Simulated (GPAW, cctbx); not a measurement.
# How far are the atoms of Mg3ZnO4 from free atoms?

Question: by how much does bonding change the structure factors of Mg3ZnO4?

The cell is our own: ordered rocksalt alloy in the eight-atom cube, 1 of 4 Mg sites given to Zn. All numbers below are calculated.

## 1. Find the equilibrium geometry

The density hangs on the geometry, so cell and atoms are relaxed first, with the symmetry held. The cutoff is set higher than for the density because stress converges slowly with plane waves.

Settings: GPAW 26.7.0, PBE, 900 eV, 5×5×5 k-points, Fermi–Dirac width 0.02 eV, BFGS to 0.02 eV/Å.

```text
cell
1.0
     4.274500000    0.000000000    0.000000000
     0.000000000    4.274500000    0.000000000
     0.000000000    0.000000000    4.274500000
Zn O Mg
1 4 3
Direct
0.000000000 0.000000000 0.000000000
0.500000000 0.000000000 0.000000000
0.500000000 0.500000000 0.500000000
0.000000000 0.000000000 0.500000000
0.000000000 0.500000000 0.000000000
0.000000000 0.500000000 0.500000000
0.500000000 0.000000000 0.500000000
0.500000000 0.500000000 0.000000000
```

```console
$ OMP_NUM_THREADS=1 mpirun -n 4 gpaw python run.py > gpaw.log
```

```text
BFGS:    0      -45.653084        0.004706
cell  4.2745 4.2745 4.2745  90.00 90.00 90.00
volume 78.101 A^3, largest force 0.000 eV/A, largest stress 0.08 GPa
```

The starting cell already met the threshold. After 0 steps the volume has changed by 0.0 % and the energy by 0.000 eV; the largest stress left is 0.08 GPa. It took 19 s on 4 cores of Arm Neoverse V2 (shared host), peak memory 0.82 GiB.

Relaxed structure: Pm-3m (no. 221), a = 4.2745 Å, b = 4.2745 Å, c = 4.2745 Å, α = 90.00°, β = 90.00°, γ = 90.00°.

| atom | mult. | x | y | z |
| --- | --- | --- | --- | --- |
| Zn1 | 1 | 0 | 0 | 0 |
| Mg1 | 3 | 0 | 1/2 | 1/2 |
| O1 | 3 | 1/2 | 0 | 0 |
| O2 | 1 | 1/2 | 1/2 | 1/2 |

## 2. The all-electron density

X-rays see the whole electron density, so the PAW density is rebuilt with its core regions. Subtracting spherical free atoms from the same code cancels the cores and leaves the deformation density Δρ, the part due to bonding.

Settings: PBE, 600 eV, 5×5×5 k-points, Fermi–Dirac width 0.02 eV; primitive cell of 8 atoms.

```console
$ OMP_NUM_THREADS=1 mpirun -n 4 gpaw python run.py > gpaw.log
```

```text
|iter:   1|       0s |  -50.772619 | +0.47 |       |
|iter:   2|       0s |  -49.262059 | -1.14 | -0.98 |
|iter:   3|       1s |  -45.338642 | -0.34 | -1.04 |
...
|iter:  13|       6s |  -45.311135c| -6.82 | -6.75c|
|iter:  14|       7s |  -45.311135c| -7.32 | -7.15c|
|iter:  15|       7s |  -45.311135c| -7.57c| -7.32c|
```

```text
grid (50, 50, 50)  electrons 98.000  moved by bonding 2.024 e
deformation density beyond 0.5 A of the nuclei: max 0.209, min -0.097 e/A^3
atom        x       y       z   Voronoi charge  moment
Zn1    0.0000  0.0000  0.0000      0.495       0.00
Mg2    0.0000  0.5000  0.5000      0.381       0.00
Mg3    0.5000  0.0000  0.5000      0.381       0.00
Mg4    0.5000  0.5000  0.0000      0.381       0.00
O 5    0.5000  0.0000  0.0000     -0.400       0.00
O 6    0.5000  0.5000  0.5000     -0.437       0.00
O 7    0.0000  0.0000  0.5000     -0.400       0.00
O 8    0.0000  0.5000  0.0000     -0.400       0.00
mean inner potential of superposed free atoms 17.826 V
total magnetic moment 0.000 muB
```

Deformation density in a plane through the shortest contact of the Zn atom at the origin, in 0.01 e/Å³ (clipped at ±99); x from -1.6 to 3.7 Å, y from 2.4 down to -2.4 Å:

```text
 -2  -2   9  17   .   .  17   9  -2  -2   .   .  -2  -2   8  17
  0  -1  10  19   .   .  19  10  -1   0   .   .   0  -1  10  19
 -6  -4   3  10   9   9  10   3  -4  -6  -1  -1  -6  -4   3  10
 -3  -4  -2   1   5   5   1  -2  -4  -3  -1  -1  -3  -4  -2   1
  6  -1  -4  -7  -8  -8  -7  -4  -1   6  12  12   6  -1  -4  -7
 11   4  -6  -8   .   .  -8  -6   4  11   .   .  11   4  -6  -8
  6   6  -6   0   .   .   0  -6   6   6   .   .   6   6  -6   0
 11   4  -6  -8   .   .  -8  -6   4  11   .   .  11   4  -6  -8
  6  -1  -4  -7  -8  -8  -7  -4  -1   6  12  12   6  -1  -4  -7
 -3  -4  -2   1   5   5   1  -2  -4  -3  -1  -1  -3  -4  -2   1
 -6  -4   3  10   9   9  10   3  -4  -6  -1  -1  -6  -4   3  10
  0  -1  10  19   .   .  19  10  -1   0   .   .   0  -1  10  19
 -2  -2   9  17   .   .  17   9  -2  -2   .   .  -2  -2   8  17
```

Atoms in or within 0.15 Å of the plane: Zn (0.0, 0.0), Mg (2.1, 2.1), Mg (2.1, -2.1), O (2.1, 0.0), O (0.0, 2.1), O (0.0, -2.1) Å. Dots mark points within about 0.45 Å of a nucleus; large values next to them are atomic features.

O gains most (-0.41 e) and Zn loses most (+0.49 e), in averages over each element's sites; O is the most electronegative element, but the order of the others doesn't follow electronegativity. Such charges fall far short of formal ones, since overlapping free atoms already put density on their neighbours. Along the shortest contact from the Zn atom at the map's origin, Zn–O at 2.14 Å, Δρ is +0.01 e/Å³ at the midpoint and highest, +0.11, 1.45 Å from Zn (points within 0.5 Å of a nucleus left out): little sits at the middle, as in a polar contact, whose build-up shifts to the more electronegative atom. At the midpoints of other shortest contacts it is +0.04 (Mg–O, 2.14 Å) and -0.03 (Zn–Mg, 3.02 Å) e/Å³. Point values carry grid noise of about 0.01 e/Å³. The run needed 15 iterations, 14 s.

## 3. Structure factors

The Fourier components of Δρ, added to those of the free atoms, give the static X-ray structure factors; the Mott–Bethe relation turns them into the Fourier components V of the potential that fast electrons feel.

```text
static structure factors of the conventional cell: F in electrons, V (Mott-Bethe) in volts
   h  k  l      d  |F| table  |F| free   |F| DFT   change   |V| free  |V| DFT  change %
   0  1  0  4.2745    17.214    17.197    17.062   -0.135     0.861    1.005     16.8
   0  1  1  3.0225    16.297    16.263    16.210   -0.052     0.932    0.959      3.0
   1  1  1  2.4679    27.972    28.007    26.618   -1.389     2.142    2.638     23.2
   0  2  0  2.1373    68.153    67.855    68.871    1.016     8.081    7.809     -3.4
   0  2  1  1.9116    14.148    14.036    14.061    0.024     0.850    0.845     -0.6
   1  2  1  1.7451    13.585    13.471    13.551    0.080     0.809    0.795     -1.8
   0  2  2  1.5113    55.658    55.433    55.594    0.161     5.706    5.684     -0.4
   1  2  2  1.4248    12.190    12.109    12.194    0.085     0.702    0.692     -1.4
   0  3  0  1.4248    12.190    12.109    12.048   -0.061     0.702    0.709      1.0
   0  3  1  1.3517    11.803    11.736    11.728   -0.008     0.672    0.673      0.1
   1  3  1  1.2888    24.375    24.186    24.416    0.230     0.957    0.934     -2.3
   2  2  2  1.2339    47.498    47.385    47.330   -0.054     4.523    4.528      0.1
   0  3  2  1.1855    10.816    10.783    10.789    0.007     0.595    0.595     -0.1
   1  3  2  1.1424    10.534    10.509    10.548    0.039     0.574    0.571     -0.5
```

The largest X-ray change is -1.39 e on 111, 5.0 % of |F|. For electrons V goes as (Z − F)/g², so a change of F counts against Z − F, which is small at low angle and wherever the atoms' terms cancel: |V| of 111 moves by +23.2 % (2.14 to 2.64 V) against -5.0 % in |F|. The tabulated Hartree–Fock atoms differ from the free DFT atoms by up to 0.30 e, so the choice of reference atom matters too.

## 4. Answer

Bonding moves 2.02 e in the primitive cell of Mg3ZnO4 and changes the structure factors of the conventional cell in the table above by at most 1.39 e (111, 5.0 %). The shortest bond, Zn–O, has Δρ = +0.01 e/Å³ at its midpoint, low for a shared bond; with the charge transfer this is a polar contact. Limits: static density, frozen cores, no spin–orbit coupling.

[Outputs are excerpts: Python notices, other lines and further rows are left out; steps that failed or that the build refused (PBEsol, TPSS) are not shown.]

[Logs are printed without paths, hosts, clocks, repeated set-up lines and the standing remarks that a program may print on its own settings, such as how far it seeks lower states.]
